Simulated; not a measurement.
# A CdS/ZnSe heterostructure: alignment and tunnelling

Aim: the band alignment of CdS/ZnSe and what a thin layer of the second crystal passes. The lead is CdS zinc blende(001) and the layer set into it ZnSe zinc blende(001), on a common net of side 4.059 Å (-3.4 % and +0.0 % against typed lattice constants near PBE's). Layer spacings come from each crystal relaxed along the normal on that net, and the joins take bond lengths estimated from both crystals. The first steps treat the bulk crystals alone.

Program: an electronic-structure code. Level of theory: PBE DFT, plane waves, PAW files, in the first sound run; inputs show where later runs differ. Results are calculated unless marked as measured.

Report form: the programs' logs are mostly left out.

### Step 1. The structure

Symmetry: F-43m, No. 216, cubic system. Conventional cell: a = 5.740 Å, b = 5.740 Å, c = 5.740 Å, α = 90.00°, β = 90.00°, γ = 90.00°. Zn has 4 Se at 2.49 Å nearest. Nearest to Se lie 4 Zn at 2.49 Å. Farther neighbours and most contacts between anions are not listed.

Coordinates:

```cif
data_structure
_symmetry_space_group_name_H-M 'P 1'
_symmetry_Int_Tables_number 1
_cell_length_a 4.0590
_cell_length_b 4.0590
_cell_length_c 5.7398
_cell_angle_alpha 90.000
_cell_angle_beta 90.000
_cell_angle_gamma 90.000
_cell_volume 94.57
loop_
_atom_site_label
_atom_site_type_symbol
_atom_site_fract_x
_atom_site_fract_y
_atom_site_fract_z
_atom_site_occupancy
Zn1 Zn 0.00000 0.00000 0.00000 1
Se2 Se 0.50000 0.00000 0.25000 1
Zn3 Zn 0.50000 0.50000 0.50000 1
Se4 Se 0.00000 0.50000 0.75000 1
```

### Step 2. Relaxing along the normal, strain 0.0001, crystal ZnSe zinc blende(001)

The crystal is held to the common net and relaxed along the normal.

Input file input.yaml:

```yaml
crystal:
  lattice:
    - [4.059, 0.0, 0.0]
    - [0.0, 4.059, 0.0]
    - [0.0, 0.0, 5.7397950052]
  atoms:
    - { symbol: Zn, position: [0.0, 0.0, 0.0] }
    - { symbol: Se, position: [0.5, 0.0, 0.25] }
    - { symbol: Zn, position: [0.5, 0.5, 0.5] }
    - { symbol: Se, position: [0.0, 0.5, 0.75] }
kpoints:
  mp_grid: { grid: [6, 6, 4] }
scf:
  occupations: { method: fixed }
  max_iter: 120
hamiltonian:
  xc: pbe
output: {}
relax:
  f_tol: 0.01
  max_steps: 40
  cell: { fix: [a, b, angles] }
```

Command:

```console
> dft run input.yaml --threads 4 --pin off --max-ram 10240MiB --backend cpu --events-out ev --progress --plain --runs-dir out
```

Wall time 14 s (4 threads of Intel Xeon Platinum 8124M at 3.00GHz (Skylake/Cascade Lake), shared host); peak memory 0.49 GiB; 24 s of CPU time.

Step by step:

```tsv
step	energy less that of the first step (eV)	largest force component (eV/Å)	pressure (GPa)	volume (Å³)
1	0.0000	0.0000	-0.21	94.57
2	-0.0003	0.0000	-0.09	94.35
3	-0.0003	0.0000	-0.04	94.28
4*	-0.0002	0.0000	-0.04	94.28
```

Relaxation steps marked * repeat the geometry before them on a plane-wave basis chosen anew for their cell, so energy and pressure can jump there.

The run keeps the 16 symmetry operations that it works with, so distortions that break them were not tested.

```tsv
cell as run	before	after	change
a (Å)	4.059	4.059	+0.0 %
b (Å)	4.059	4.059	+0.0 %
c (Å)	5.740	5.723	-0.3 %
volume (Å³/atom)	23.64	23.57	-0.3 %
```

Final coordinates:

```xyz
4
Lattice="4.0590 0.0000 0.0000 0.0000 4.0590 0.0000 0.0000 0.0000 5.7227" Properties=species:S:1:pos:R:3 pbc="T T T"
Zn    0.0000    0.0000    0.0000
Se    2.0295    0.0000    1.4307
Zn    2.0295    2.0295    2.8613
Se    0.0000    2.0295    4.2920
```

This step gave:

```yaml
free_energy: -17579.0697 eV
fermi_energy: 6.313 eV
pressure: -0.04388 GPa
```

The cell shrank by 0.3 % in volume.

### Step 3. The bulk crystal and its band edges, strain 0.0001, crystal ZnSe zinc blende(001)

The band edges of this cell are searched, off the mesh as well.

input.yaml, as its differences from that of step 2:

```diff
@@ -4,3 +4,3 @@
     - [0.0, 4.059, 0.0]
-    - [0.0, 0.0, 5.7397950052]
+    - [0.0, 0.0, 5.7226931618]
   atoms:
@@ -12,2 +12,3 @@
   mp_grid: { grid: [6, 6, 4] }
+  band_path: { path: [VBM, CBM], npoints: 24 }
 scf:
@@ -17,6 +18,7 @@
   xc: pbe
-output: {}
-relax:
-  f_tol: 0.01
-  max_steps: 40
-  cell: { fix: [a, b, angles] }
+output:
+  eigenvalues: true
+checkpoint:
+  write: ZnSe.run
+  compress: false
+  write_wavefunctions: false
```

Run time: 6.1 s. Hardware: 4 threads; peak memory 0.47 GiB; 22 s of CPU time.

This step gave:

| Item | Value |
| --- | --- |
| free energy | -17579.0698 eV |
| Fermi energy | 6.314 eV |
| gap on the k-mesh | 1.142 eV |
| gap on path | 1.142 eV, by band count; negative where bands overlap |
| edge places on path | 0, 0 1/A along the path |

Levels at VBM (eV): -6.43, -6.43, -6.43, -6.38, -6.20, -6.20, -6.09, -6.09, -6.04, -5.92, -4.59, -2.08, -2.08, -0.01, -0.01, 0.00, 1.14, 3.05, 3.44, 5.81, 5.81, 5.81.

The searched edges give 1.14 eV, as on the mesh.

### Step 4. Relaxing along the normal, strain -0.0336, crystal CdS zinc blende(001)

System of this step: CdS. It takes space group I-4m2 (No. 119, tetragonal). The conventional cell has a = 4.059 Å, b = 4.059 Å, c = 6.080 Å, α = 90.00°, β = 90.00°, γ = 90.00°. Cd has 4 S at 2.54 Å nearest. Nearest to S lie 4 Cd at 2.54 Å. Farther neighbours and most contacts between anions are not listed.

Input file input.yaml:

```yaml
crystal:
  lattice:
    - [4.059, 0.0, 0.0]
    - [0.0, 4.059, 0.0]
    - [0.0, 0.0, 6.0797950052]
  atoms:
    - { symbol: Cd, position: [0.0, 0.0, 0.0] }
    - { symbol: S, position: [0.5, 0.0, 0.25] }
    - { symbol: Cd, position: [0.5, 0.5, 0.5] }
    - { symbol: S, position: [0.0, 0.5, 0.75] }
kpoints:
  mp_grid: { grid: [6, 6, 4] }
scf:
  occupations: { method: fixed }
  max_iter: 120
hamiltonian:
  xc: pbe
output: {}
relax:
  f_tol: 0.01
  max_steps: 40
  cell: { fix: [a, b, angles] }
```

Wall time 5.2 s (4 threads); peak memory 0.49 GiB.

Relaxation path:

```tsv
step	energy less that of the first step (eV)	largest force component (eV/Å)	pressure (GPa)	volume (Å³)
1	0.0000	0.0000	2.15	100.17
2	-0.0066	0.0000	1.24	101.58
3	-0.0067	0.0000	1.09	101.82
4*	-0.0070	0.0000	1.09	101.82
```

Relaxation steps marked * repeat the geometry before them on a plane-wave basis chosen anew for their cell, so energy and pressure can jump there.

The run keeps the 16 symmetry operations that it works with, so distortions that break them were not tested.

```tsv
conventional cell, symmetrised	before	after	change
a (Å)	4.059	4.059	+0.0 %
b (Å)	4.059	4.059	+0.0 %
c (Å)	6.080	6.180	+1.7 %
volume (Å³/atom)	25.04	25.46	+1.7 %
```

Final coordinates:

```xyz
4
Lattice="4.0590 0.0000 0.0000 0.0000 4.0590 0.0000 0.0000 0.0000 6.1803" Properties=species:S:1:pos:R:3 pbc="T T T"
Cd    0.0000    0.0000    0.0000
S     2.0295    0.0000    1.5451
Cd    2.0295    2.0295    3.0901
S     0.0000    2.0295    4.6352
```

Numbers from this step:

- free energy: -18315.6226 eV
- Fermi energy: 6.625 eV
- pressure: 1.091 GPa

The cell grew by 1.7 % in volume.

### Step 5. The bulk crystal and its band edges, strain -0.0336, crystal CdS zinc blende(001)

The band edges of the next crystal.

input.yaml, as its differences from that of step 4:

```diff
@@ -4,3 +4,3 @@
     - [0.0, 4.059, 0.0]
-    - [0.0, 0.0, 6.0797950052]
+    - [0.0, 0.0, 6.1802923546]
   atoms:
@@ -12,2 +12,3 @@
   mp_grid: { grid: [6, 6, 4] }
+  band_path: { path: [VBM, CBM], npoints: 24 }
 scf:
@@ -17,6 +18,7 @@
   xc: pbe
-output: {}
-relax:
-  f_tol: 0.01
-  max_steps: 40
-  cell: { fix: [a, b, angles] }
+output:
+  eigenvalues: true
+checkpoint:
+  write: CdS.run
+  compress: false
+  write_wavefunctions: false
```

Run time: 5.6 s. Hardware: 4 threads; peak memory 0.46 GiB.

This step gave:

```yaml
free_energy: -18315.6227 eV
gap_on_the_k_mesh: 0.9951 eV
gap_on_path: 0.9951 eV, by band count; negative where bands overlap
```

Levels at VBM (eV): -7.73, -7.69, -7.69, -7.48, -7.38, -7.38, -7.28, -7.25, -7.19, -6.94, -4.19, -1.66, -1.66, -0.25, 0.00, 0.00, 1.00, 3.72, 4.63, 6.48, 6.49, 6.49.

The searched edges give 0.995 eV, as on the mesh.

### Step 6. Transmission through the layer, stack CdS 12 / ZnSe 2, barrier thickness 3.21 Å

This step: PBE DFT, plane waves, PAW files; ballistic transmission by layer matching, the first crystal as both leads.

System of this step: CdS (12) / ZnSe (2). The cell holds 14 atoms: 6 Cd, 6 S, 1 Zn and 1 Se. Cell: a = 4.059 Å, b = 4.059 Å, c = 21.551 Å, α = 84.6°, β = 84.6°, γ = 90.0°. Regions: 0: CdS, 12 atoms (6 Cd and 6 S); 1: ZnSe, 2 atoms (1 Zn and 1 Se). The structure's axis is c.

The layer is set into the first crystal, whose middle serves as both leads. T(E) is solved over a window about the lead's gap, at the wavevectors (0, 0).

Input file input.yaml:

```yaml
crystal:
  lattice:
    - [4.059, 0.0, 0.0]
    - [0.0, 4.059, 0.0]
    - [2.0295, 2.0295, 21.3585372764]
  atoms:
    - { symbol: Cd, position: [0.0, 0.0, 0.0] }
    - { symbol: S, position: [0.4638300819, -0.0361699181, 0.0723398362] }
    - { symbol: Cd, position: [0.4276601638, 0.4276601638, 0.1446796725] }
    - { symbol: S, position: [-0.1085097543, 0.3914902457, 0.2170195087] }
    - { symbol: Cd, position: [-0.1446796725, -0.1446796725, 0.2893593449] }
    - { symbol: S, position: [0.3191504094, -0.1808495906, 0.3616991811] }
    - { symbol: Cd, position: [0.2829804913, 0.2829804913, 0.4340390174] }
    - { symbol: S, position: [-0.2531894268, 0.2468105732, 0.5063788536] }
    - { symbol: Cd, position: [-0.2893593449, -0.2893593449, 0.5787186898] }
    - { symbol: S, position: [0.174470737, -0.325529263, 0.6510585261] }
    - { symbol: Cd, position: [0.1383008189, 0.1383008189, 0.7233983623] }
    - { symbol: S, position: [-0.3978690993, 0.1021309007, 0.7957381985] }
    - { symbol: Zn, position: [-0.4247534316, -0.4247534316, 0.8495068632] }
    - { symbol: Se, position: [0.0417547316, -0.4582452684, 0.9164905369] }
kpoints:
  mp_grid: { grid: [6, 6, 1] }
scf:
  occupations: { method: fermi_dirac, width: 0.02585 }
  max_iter: 120
hamiltonian:
  xc: pbe
output:
  eigenvalues: true
  transmission:
    leads: [[5, 7]]
    kpoints: [[0.0, 0.0]]
    e_range: [-2.0, 2.5]
    de: 0.06
  write_potential: true
  write_density: true
  volumetric_format: npy
```

Wall time 20 s (4 threads); peak memory 1.5 GiB; 77 s of CPU time.

Numbers from this step:

```yaml
free_energy: -63736.3553 eV
fermi_energy: 7.226 eV
potential_step_in_the_lower_lead: 5.2 meV
slowest_decay_in_the_lead_at_its_filling_level: 0.0902 Å⁻¹
```

One spin. Table of transmission, mean over the listed wavevectors by energy, zero at the Fermi level:

```tsv
energy (eV)	transmission, mean over the listed wavevectors
-2.00	1.55
-1.82	1.61
-1.70	1.63
-1.52	1.65
-1.46	1.65
-1.40	1.65
-1.22	1.62
-1.04	1.48
-0.92	0.566
-0.74	0.261
-0.62	0
-0.44	0
-0.32	0
-0.14	0
-0.02	0
0.04	0
0.16	0
0.34	0.665
0.46	0.915
0.64	0.959
0.82	0.970
0.94	0.973
1.12	0.975
1.24	0.975
1.42	0.975
1.54	0.975
1.72	0.974
1.90	0.974
2.02	0.974
2.20	0.973
2.32	0.972
2.50	0.968
```

Lower lead, k parallel (0, 0); values up to 1.5 1/Å, a degenerate pair printed once or twice; energies at which all values exceed this have no row. The Im kz of the slowest decaying states by energy, zero at the Fermi level:

```tsv
energy (eV)	decay 1 (Å⁻¹)	decay 2 (Å⁻¹)	decay 3 (Å⁻¹)	decay 4 (Å⁻¹)
-2.00	1.16	-	-	-
-1.82	1.15	1.49	1.49	-
-1.64	1.14	1.48	1.48	-
-1.46	1.13	1.47	1.47	-
-1.28	1.12	1.46	1.46	-
-1.10	1.11	1.45	1.45	-
-0.92	0.0211	1.10	1.44	1.44
-0.74	0.0748	1.09	1.43	1.43
-0.56	0.0943	0.155	0.155	1.07
-0.38	0.102	0.236	0.236	1.06
-0.20	0.101	0.290	0.290	1.04
-0.02	0.0902	0.331	0.331	1.02
0.16	0.0665	0.363	0.363	1.01
0.34	0.390	0.390	0.983	1.37
0.52	0.412	0.412	0.960	1.36
0.70	0.430	0.430	0.935	1.35
0.88	0.446	0.446	0.908	1.34
1.06	0.458	0.458	0.856	0.903
1.24	0.469	0.469	0.784	0.916
1.42	0.477	0.477	0.731	0.906
1.60	0.484	0.682	0.890	1.29
1.78	0.489	0.489	0.635	0.869
1.96	0.492	0.492	0.587	0.844
2.14	0.494	0.494	0.537	0.818
2.32	0.484	0.494	0.494	0.788
2.50	0.424	0.493	0.493	0.757
```

Lower lead, k parallel (0, 0). The Re kz of states that move upwards by energy, zero at the Fermi level:

```tsv
energy (eV)	channel 1 (Å⁻¹)	channel 2 (Å⁻¹)	channel 3 (Å⁻¹)
-2.00	-0.689	-0.689	-0.268
-1.82	-0.605	-0.605	-0.234
-1.70	-0.554	-0.554	-0.211
-1.52	-0.481	-0.481	-0.175
-1.40	-0.434	-0.434	-0.151
-1.22	-0.362	-0.362	-0.111
-1.04	-0.286	-0.286	-0.0635
-0.92	-0.228	-0.228	-
-0.74	-0.108	-0.108	-
-0.62	-	-	-
-0.44	-	-	-
-0.32	-	-	-
-0.14	-	-	-
-0.02	-	-	-
0.04	-	-	-
0.16	-	-	-
0.34	0.0310	-	-
0.46	0.0741	-	-
0.64	0.117	-	-
0.82	0.153	-	-
0.94	0.176	-	-
1.12	0.209	-	-
1.24	0.231	-	-
1.42	0.263	-	-
1.54	0.284	-	-
1.72	0.316	-	-
1.90	0.349	-	-
2.02	0.371	-	-
2.20	0.405	-	-
2.32	0.428	-	-
2.50	0.466	-	-
```

At the listed wavevectors the lead's channels close after -0.74 eV and open again at +0.34 eV (grid energies). At +0.54 eV, 0.2 eV over the upper of these grid energies, the mean transmission is 0.94, and at -0.94 eV it is 0.81. In the worse lead the potential repeats within 5.2 meV, which the program lets pass.

### Step 7. Transmission through the layer, stack CdS 12 / ZnSe 6, barrier thickness 8.94 Å

System of this step: CdS (12) / ZnSe (6). The cell holds 18 atoms: 6 Cd, 6 S, 3 Zn and 3 Se. Cell: a = 4.059 Å, b = 4.059 Å, c = 27.233 Å, α = 85.7°, β = 85.7°, γ = 90.0°. Regions: 0: CdS, 12 atoms (6 Cd and 6 S); 1: ZnSe, 6 atoms (3 Zn and 3 Se). The structure's axis is c.

A thicker layer on the same net, with the same lead.

Input file input.yaml:

```yaml
crystal:
  lattice:
    - [4.059, 0.0, 0.0]
    - [0.0, 4.059, 0.0]
    - [2.0295, 2.0295, 27.0812304382]
  atoms:
    - { symbol: Cd, position: [0.0, 0.0, 0.0] }
    - { symbol: S, position: [0.4714733588, -0.0285266412, 0.0570532824] }
    - { symbol: Cd, position: [0.4429467176, 0.4429467176, 0.1141065649] }
    - { symbol: S, position: [-0.0855799236, 0.4144200764, 0.1711598473] }
    - { symbol: Cd, position: [-0.1141065649, -0.1141065649, 0.2282131297] }
    - { symbol: S, position: [0.3573667939, -0.1426332061, 0.2852664121] }
    - { symbol: Cd, position: [0.3288401527, 0.3288401527, 0.3423196946] }
    - { symbol: S, position: [-0.1996864885, 0.3003135115, 0.399372977] }
    - { symbol: Cd, position: [-0.2282131297, -0.2282131297, 0.4564262594] }
    - { symbol: S, position: [0.2432602291, -0.2567397709, 0.5134795418] }
    - { symbol: Cd, position: [0.2147335879, 0.2147335879, 0.5705328243] }
    - { symbol: S, position: [-0.3137930533, 0.1862069467, 0.6275861067] }
    - { symbol: Zn, position: [-0.3349963002, -0.3349963002, 0.6699926005] }
    - { symbol: Se, position: [0.1385892188, -0.3614107812, 0.7228215623] }
    - { symbol: Zn, position: [0.1121747379, 0.1121747379, 0.7756505242] }
    - { symbol: Se, position: [-0.414239743, 0.085760257, 0.8284794861] }
    - { symbol: Zn, position: [-0.440654224, -0.440654224, 0.881308448] }
    - { symbol: Se, position: [0.0329312951, -0.4670687049, 0.9341374098] }
kpoints:
  mp_grid: { grid: [6, 6, 1] }
scf:
  occupations: { method: fermi_dirac, width: 0.02585 }
  max_iter: 120
hamiltonian:
  xc: pbe
output:
  eigenvalues: true
  transmission:
    leads: [[5, 7]]
    kpoints: [[0.0, 0.0]]
    e_range: [-2.0, 2.5]
    de: 0.06
  write_potential: true
  write_density: true
  volumetric_format: npy
  elf: true
```

The job ended after 35 s (4 threads; peak memory 2.2 GiB; 2.3 min of CPU time).

Numbers from this step:

| Item | Value |
| --- | --- |
| free energy | -81315.4324 eV |
| Fermi energy | 7.188 eV |
| potential step in the lower lead | 7.4 meV |

One spin. Transmission, mean over the listed wavevectors against energy, zero at the Fermi level:

```tsv
energy (eV)	transmission, mean over the listed wavevectors
-2.00	2.63
-1.94	2.99
-1.88	2.61
-1.76	1.99
-1.64	1.73
-1.52	1.62
-1.40	1.58
-1.28	1.57
-1.16	1.56
-1.04	1.51
-0.92	1.90
-0.80	0.0406
-0.68	0
-0.56	0
-0.44	0
-0.32	0
-0.20	0
-0.08	0
-0.02	0
0.04	0
0.16	0
0.34	0.457
0.46	0.630
0.58	0.730
0.70	0.793
0.82	0.837
0.94	0.868
1.06	0.893
1.18	0.914
1.30	0.933
1.42	0.950
1.54	0.965
1.66	0.979
1.78	0.990
1.90	0.996
1.96	0.997
2.02	0.997
2.14	0.989
2.26	0.968
2.38	0.925
2.50	0.828
```

Valence density in the ca plane at fractional y = 0.086, with atoms of Zn and Se within 0.2 Å of it. It is the smooth field of the valence electrons, not physical close to the nuclei.

Values in e/Å³, 6 rows by 16 columns, each cell a mean:
```
 0  1  0  0  0  0  0  1  0  0  0  1  0  0  0  0
 0  1  0  0  0  0  0  1  1  0  0  0  3  3  0  0
 0  0  0  0  0  0  0  1  0  0  0  0  8 11  0  0
 0  0  0  0  0  1  1  0  0  0  0  0  1  1  0  0
 0  0  0  0  0  3  4  0  0  0  0  6  1  0  0  0
 0  0  0  0  0  1  1  0  0  0  0 12  1  0  0  0
```
Columns run along c (16.0 Å, from fractional 0.36 to 0.94 of the cell), rows up along a (4.1 Å). Atoms in or near the plane, at fractional coordinates: Zn at (0.78, 0.11), Se at (0.83, 0.59).

Electrostatic potential energy in the ca plane at fractional y = 0.086, with atoms of Zn and Se within 0.2 Å of it. With pseudopotentials it is smooth inside the atoms' cores, unlike the true potential.

Ten even steps from '0' (-25 eV) to '9' (12 eV), each cell a mean:
```
99877888999999988888889999999863258899999999
99766788889999999985236899999988887678999999
99866788889999999971002799999999863335899999
99887888899999999971001799999999844653699999
89999999999999999984114899999999844664599999
78999999999999887888667999999999863553699999
67899999999998754478899999999987875445899999
67899999999998532247999999999852368888999999
78999999999998521137999999998610027999999999
88999999999998632247999999998500005999999999
99999999999999865578999999999610016999999999
```
Columns run along c (16.0 Å, from fractional 0.36 to 0.94 of the cell; values clipped at the 3rd and 97th percentile), rows up along a (4.1 Å). Atoms in or near the plane, at fractional coordinates: Zn at (0.78, 0.11), Se at (0.83, 0.59).

ELF in the ca plane at fractional y = 0.086, with atoms of Zn and Se within 0.2 Å of it. It is the smooth field of the valence electrons, not physical close to the nuclei.

Ten even steps from '0' (0.00) to '9' (0.86), each cell a mean:
```
98521111111111368985200011221125652100001124
99621110000013699998510001112478886310001112
99621110000015897799730000024799888630000011
98521110000014897689840000026886368851000001
76421111110113699899730000026884158852000000
43210012221111369997410000124897578851000000
10000124431233225664100001122589888630000000
00000135532355422221000011211247876310000111
10000135532466421000000122100013432100001112
43100124431345421100000122100011110000001123
76311012221233223531000112100012210000001124
```
Columns run along c (16.0 Å, from fractional 0.40 to 0.99 of the cell), rows up along a (4.1 Å). Atoms in or near the plane, at fractional coordinates: Zn at (0.78, 0.11), Se at (0.83, 0.59).

At the listed wavevectors the lead's channels close after -0.80 eV and open again at +0.22 eV (grid energies). At +0.42 eV, 0.2 eV over the upper of these grid energies, the mean transmission is 0.58, and at -1.00 eV it is 1.8. In the worse lead the potential repeats within 7.4 meV, which the program lets pass.

(Continued in part 2 of 3.)

[Logs are printed without paths, hosts, clocks, repeated set-up lines and the standing remarks that a program may print on its own settings, such as how far it seeks lower states.]

[Hosts, paths, dates, database ids (printed as entryN), source tags and the programs' standing remarks are cut or masked in the printed files.]
